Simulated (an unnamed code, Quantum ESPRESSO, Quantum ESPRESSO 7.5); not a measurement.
# Complex bands of NaF, rock salt type, lattice constant set to 4.629 Å

How good a tunnel barrier is NaF, rock salt type, lattice constant set to 4.629 Å?

Calculated with Quantum ESPRESSO 7.5; plane-wave DFT, LDA, GBRV ultrasoft pseudopotentials (cross-check by the unnamed code with PAW datasets).

The structure was built from a prototype and need not be the compound's stable phase.

## (1) Starting point

Symmetry: Fm-3m, No. 225, cubic system. Conventional cell: a = 4.629 Å, b = 4.629 Å, c = 4.629 Å, α = 90.00°, β = 90.00°, γ = 90.00°. Nearest to Na lie 6 F at 2.31 Å. F has 6 Na at 2.31 Å nearest. Farther neighbours and most contacts between anions are not listed.

Coordinates:

```cif
data_structure
_symmetry_space_group_name_H-M 'Fm-3m'
_symmetry_Int_Tables_number 225
_cell_length_a 4.6290
_cell_length_b 4.6290
_cell_length_c 4.6290
_cell_angle_alpha 90.000
_cell_angle_beta 90.000
_cell_angle_gamma 90.000
_cell_volume 99.19
loop_
_atom_site_label
_atom_site_type_symbol
_atom_site_symmetry_multiplicity
_atom_site_Wyckoff_symbol
_atom_site_fract_x
_atom_site_fract_y
_atom_site_fract_z
_atom_site_occupancy
Na1 Na 4 a 0.00000 0.00000 0.00000 1
F1 F 4 b 0.00000 0.50000 0.00000 1
```

## (2) SCF with pw.x

pwcond needs a cell whose third axis lies along the current and stands perpendicular to the other two.

Contents of scf.in:

```
&control
  prefix = 'scf'
  outdir = './out'
  pseudo_dir = './pseudo'
  calculation = 'scf'
  tprnfor = .true.
/
&system
  ibrav = 0
  nat = 4
  ntyp = 2
  ecutwfc = 40
  ecutrho = 200
  occupations = 'fixed'
  nbnd = 20
/
&electrons
  conv_thr = 1e-09
  mixing_beta = 0.6
  electron_maxstep = 120
/
ATOMIC_SPECIES
  Na  22.9898  na_lda_v1.5.uspp.F.UPF
  F   18.9984  f_lda_v1.4.uspp.F.UPF
CELL_PARAMETERS angstrom
  3.27319729011253 0.00000000000000 0.00000000000000
  0.00000000000000 3.27319729011253 0.00000000000000
  0.00000000000000 0.00000000000000 4.62900000000000
ATOMIC_POSITIONS crystal
  Na  0.000000000000 0.000000000000 0.000000000000
  F   0.500000000000 0.500000000000 0.000000000000
  Na  0.500000000000 0.500000000000 0.500000000000
  F   0.000000000000 0.000000000000 0.500000000000
K_POINTS automatic
  8 8 6 0 0 0
```

Command:

```
$ OMP_NUM_THREADS=1 mpirun -n 2 pw.x -nk 2 -in scf.in > scf.out
```

Log:

```text
Program PWSCF v.7.5 starts
[citation notice left out]

     Parallel version (MPI & OpenMP), running on       2 processor cores
     Number of MPI processes:                 2
     Threads/MPI process:                     1

     MPI processes distributed on     1 nodes
[...]
Current dimensions of program PWSCF are:
     Max number of different atomic species (ntypx) = 10
     Max number of k-points (npk) =  40000
     Max angular momentum in pseudopotentials (lmaxx) =  4
     Found identity + ( -0.5000 -0.5000 -0.5000) symmetry
     This is a supercell, fractional translations are disabled
     Message from routine setup:
     using ibrav=0 with symmetry is DISCOURAGED, use correct ibrav instead

     K-points division:     npool     =       2
     Subspace diagonalization in iterative solution of the eigenvalue problem:
     a serial algorithm will be used

     G-vector sticks info
     --------------------
     sticks:   dense  smooth     PW     G-vecs:    dense   smooth      PW
     Sum         601     489    149                15935    11507    1999

     Using Slab Decomposition

     bravais-lattice index     =            0
     lattice parameter (alat)  =       6.1854  a.u.
     unit-cell volume          =     334.6788 (a.u.)^3
     number of atoms/cell      =            4
     number of atomic types    =            2
     number of electrons       =        32.00
     number of Kohn-Sham states=           20
     kinetic-energy cutoff     =      40.0000  Ry
     charge density cutoff     =     200.0000  Ry
     scf convergence threshold =      1.0E-09
     mixing beta               =       0.6000
     number of iterations used =            8  plain     mixing
     Exchange-correlation=  SLA  PZ   NOGX NOGC
                           (   1   1   0   0   0   0   0)

     celldm(1)=   6.185446  celldm(2)=   0.000000  celldm(3)=   0.000000
     celldm(4)=   0.000000  celldm(5)=   0.000000  celldm(6)=   0.000000

     crystal axes: (cart. coord. in units of alat)
               a(1) = (   1.000000   0.000000   0.000000 )
               a(2) = (   0.000000   1.000000   0.000000 )
               a(3) = (   0.000000   0.000000   1.414214 )

     reciprocal axes: (cart. coord. in units 2 pi/alat)
               b(1) = (  1.000000  0.000000  0.000000 )
               b(2) = (  0.000000  1.000000  0.000000 )
               b(3) = (  0.000000  0.000000  0.707107 )

     PseudoPot. # 1 for Na read from file:
     ./pseudo/na_lda_v1.5.uspp.F.UPF
     Pseudo is Ultrasoft, Zval =  9.0
     Generated by new atomic code, or converted to UPF format
     Using radial grid of  819 points,  5 beta functions with:
                l(1) =   0
                l(2) =   0
                l(3) =   1
                l(4) =   1
                l(5) =   2
     Q(r) pseudized with  8 coefficients,  rinner =    1.250   1.250   1.250
                                                       1.250   1.250

     PseudoPot. # 2 for F  read from file:
     ./pseudo/f_lda_v1.4.uspp.F.UPF
     Pseudo is Ultrasoft, Zval =  7.0
     Generated by new atomic code, or converted to UPF format
     Using radial grid of  799 points,  4 beta functions with:
                l(1) =   0
                l(2) =   0
                l(3) =   1
                l(4) =   1
     Q(r) pseudized with  8 coefficients,  rinner =    0.950   0.950   0.950

     atomic species   valence    mass     pseudopotential
     Na                9.00    22.98980     Na( 1.00)
     F                 7.00    18.99840     F ( 1.00)

     16 Sym. Ops., with inversion, found

   Cartesian axes

     site n.     atom                  positions (alat units)
         1        Na     tau(   1) = (   0.0000000   0.0000000   0.0000000  )
         2        F      tau(   2) = (   0.5000000   0.5000000   0.0000000  )
         3        Na     tau(   3) = (   0.5000000   0.5000000   0.7071068  )
         4        F      tau(   4) = (   0.0000000   0.0000000   0.7071068  )

     number of k points=    60
                       cart. coord. in units 2pi/alat
        k(    1) = (   0.0000000   0.0000000   0.0000000), wk =   0.0052083
        k(    2) = (   0.0000000   0.0000000   0.1178511), wk =   0.0104167
        k(    3) = (   0.0000000   0.0000000   0.2357023), wk =   0.0104167
        k(    4) = (   0.0000000   0.0000000  -0.3535534), wk =   0.0052083
        k(    5) = (   0.0000000   0.1250000   0.0000000), wk =   0.0208333
        k(    6) = (   0.0000000   0.1250000   0.1178511), wk =   0.0416667
        k(    7) = (   0.0000000   0.1250000   0.2357023), wk =   0.0416667
        k(    8) = (   0.0000000   0.1250000  -0.3535534), wk =   0.0208333
        k(    9) = (   0.0000000   0.2500000   0.0000000), wk =   0.0208333
        k(   10) = (   0.0000000   0.2500000   0.1178511), wk =   0.0416667
[...]
k(   60) = (  -0.5000000  -0.5000000  -0.3535534), wk =   0.0052083

     Dense  grid:    15935 G-vectors     FFT dimensions: (  27,  27,  40)

     Smooth grid:    11507 G-vectors     FFT dimensions: (  25,  25,  36)

     Estimated max dynamical RAM per process >      38.65 MB

     Estimated total dynamical RAM >      73.40 MB

     Initial potential from superposition of free atoms

     starting charge      31.9890, renormalised to      32.0000
     Starting wfcs are   18 randomized atomic wfcs +    2 random wfcs

     total cpu time spent up to now is        0.8 secs

     per-process dynamical memory:    29.3 Mb

     Self-consistent Calculation

     iteration #  1     ecut=    40.00 Ry     beta= 0.60
     Davidson diagonalization with overlap
     ethr =  1.00E-02,  avg # of iterations =  4.2

     total cpu time spent up to now is        1.3 secs

     total energy              =    -287.70861335 Ry
     estimated scf accuracy    <       0.38835572 Ry

     iteration #  2     ecut=    40.00 Ry     beta= 0.60
[...]
total energy              =    -287.81288439 Ry
     estimated scf accuracy    <       0.23986991 Ry

     iteration #  3     ecut=    40.00 Ry     beta= 0.60
[...]
total energy              =    -287.85928768 Ry
     estimated scf accuracy    <       0.00334064 Ry

     iteration #  4     ecut=    40.00 Ry     beta= 0.60
[...]
total energy              =    -287.85960649 Ry
     estimated scf accuracy    <       0.00004890 Ry

     iteration #  5     ecut=    40.00 Ry     beta= 0.60
[...]
total energy              =    -287.85961232 Ry
     estimated scf accuracy    <       0.00000387 Ry

     iteration #  6     ecut=    40.00 Ry     beta= 0.60
[...]
total energy              =    -287.85961261 Ry
     estimated scf accuracy    <       0.00000186 Ry

     iteration #  7     ecut=    40.00 Ry     beta= 0.60
[...]
total energy              =    -287.85961285 Ry
     estimated scf accuracy    <          9.1E-09 Ry

     iteration #  8     ecut=    40.00 Ry     beta= 0.60
[...]
total energy              =    -287.85961286 Ry
     estimated scf accuracy    <          1.4E-09 Ry

     iteration #  9     ecut=    40.00 Ry     beta= 0.60
[...]
End of self-consistent calculation

          k = 0.0000 0.0000 0.0000 (  1449 PWs)   bands (ev):

   -45.9434 -45.9239 -18.5512 -18.4568 -18.4568 -18.4074 -18.3997 -18.3997
   -18.3997 -18.1422  -0.9669  -0.0478  -0.0478   0.3770   0.3770   0.3770
     6.3354  13.1555  13.2342  13.6493

          k = 0.0000 0.0000 0.1179 (  1437 PWs)   bands (ev):

   -45.9420 -45.9252 -18.6609 -18.6431 -18.4530 -18.4530 -18.4035 -18.4035
   -18.1469 -18.0302  -0.9395  -0.0223  -0.0223   0.1969   0.3453   0.3453
     6.6757  11.7386  13.4263  15.1753

          k = 0.0000 0.0000 0.2357 (  1426 PWs)   bands (ev):

   -45.9384 -45.9287 -18.8087 -18.8066 -18.4424 -18.4424 -18.4138 -18.4138
   -17.9411 -17.8856  -0.8284  -0.1995   0.0492   0.0492   0.2613   0.2613
     7.5640  10.2009  14.0010  16.2579

          k = 0.0000 0.0000-0.3536 (  1426 PWs)   bands (ev):

   -45.9335 -45.9335 -18.8657 -18.8657 -18.4280 -18.4280 -18.4280 -18.4280
   -17.8455 -17.8455  -0.5813  -0.5813   0.1521   0.1521   0.1521   0.1521
     8.7848   8.7848  14.9518  14.9518

          k = 0.0000 0.1250 0.0000 (  1427 PWs)   bands (ev):

   -45.9419 -45.9239 -18.6638 -18.6068 -18.5440 -18.4525 -18.4040 -18.3997
   -18.1277 -17.9926  -0.9072  -0.1856  -0.0393   0.1652   0.3400   0.3529
     6.7156  13.1648  13.1969  13.9521

          k = 0.0000 0.1250 0.1179 (  1424 PWs)   bands (ev):

   -45.9406 -45.9250 -18.7555 -18.7311 -18.4837 -18.4489 -18.4032 -18.4016
   -18.0254 -17.9221  -0.9042  -0.1402  -0.0158  -0.0067   0.3237   0.3275
     7.0245  11.8808  13.3730  15.3329

[...]
highest occupied, lowest unoccupied level (ev):     0.3770    6.3354

!    total energy              =    -287.85961286 Ry
     estimated scf accuracy    <          4.2E-10 Ry

     The total energy is the sum of the following terms:
     one-electron contribution =    -173.13028077 Ry
     hartree contribution      =      99.39994347 Ry
     xc contribution           =     -46.46197111 Ry
     ewald contribution        =    -167.66730445 Ry

     convergence has been achieved in   9 iterations

     Forces acting on atoms (cartesian axes, Ry/au):

     atom    1 type  1   force =     0.00000000    0.00000000    0.00000000
     atom    2 type  2   force =     0.00000000    0.00000000    0.00000000
     atom    3 type  1   force =     0.00000000    0.00000000    0.00000000
     atom    4 type  2   force =     0.00000000    0.00000000    0.00000000

     Total force =     0.000000     Total SCF correction =     0.000000

[...]
=------------------------------------------------------------------------------=
   JOB DONE.
=------------------------------------------------------------------------------=
```

Run time: 5.6 s. Hardware: 2 MPI ranks of Intel Xeon 6975P-C (Granite Rapids), shared host; peak memory 0.17 GiB; 11 s of CPU time.

Read from the output:

```
free energy                          : -3916.5296 eV
valence top, on the run's zero       : 0.3770 eV
conduction bottom, on the run's zero : 6.335 eV
gap by band count                    : 5.958 eV
```

The program's own clock; routines nest. Time by routine:

```csv
routine,wall time (s),calls
PWSCF,4.93,1
electrons,4.06,1
c_bands,3.34,9
cegterg,2.99,270
h_psi,2.18,961
fftw,1.84,31962
vloc_psi,1.82,961
init_run,0.73,1
sum_band,0.62,9
hinit0,0.3,1
calbec,0.28,1351
wfcinit,0.23,1
fft,0.22,60
cdiaghg,0.2,931
```

The run needed 9 iterations to bring the estimated error under 1e-09 Ry.

(Continued in part 2 of 3.)

[Logs are printed without paths, hosts, clocks, repeated set-up lines and the standing remarks that a program may print on its own settings, such as how far it seeks lower states.]

[Hosts, paths, dates, database ids (printed as entryN), source tags and the programs' standing remarks are cut or masked in the printed files.]

[Maps of the electrostatic potential energy from the unnamed code leave out the sawtooth potential of an applied field or a dipole correction, so their vacuum need not be flat; planar profiles and work functions include it.]
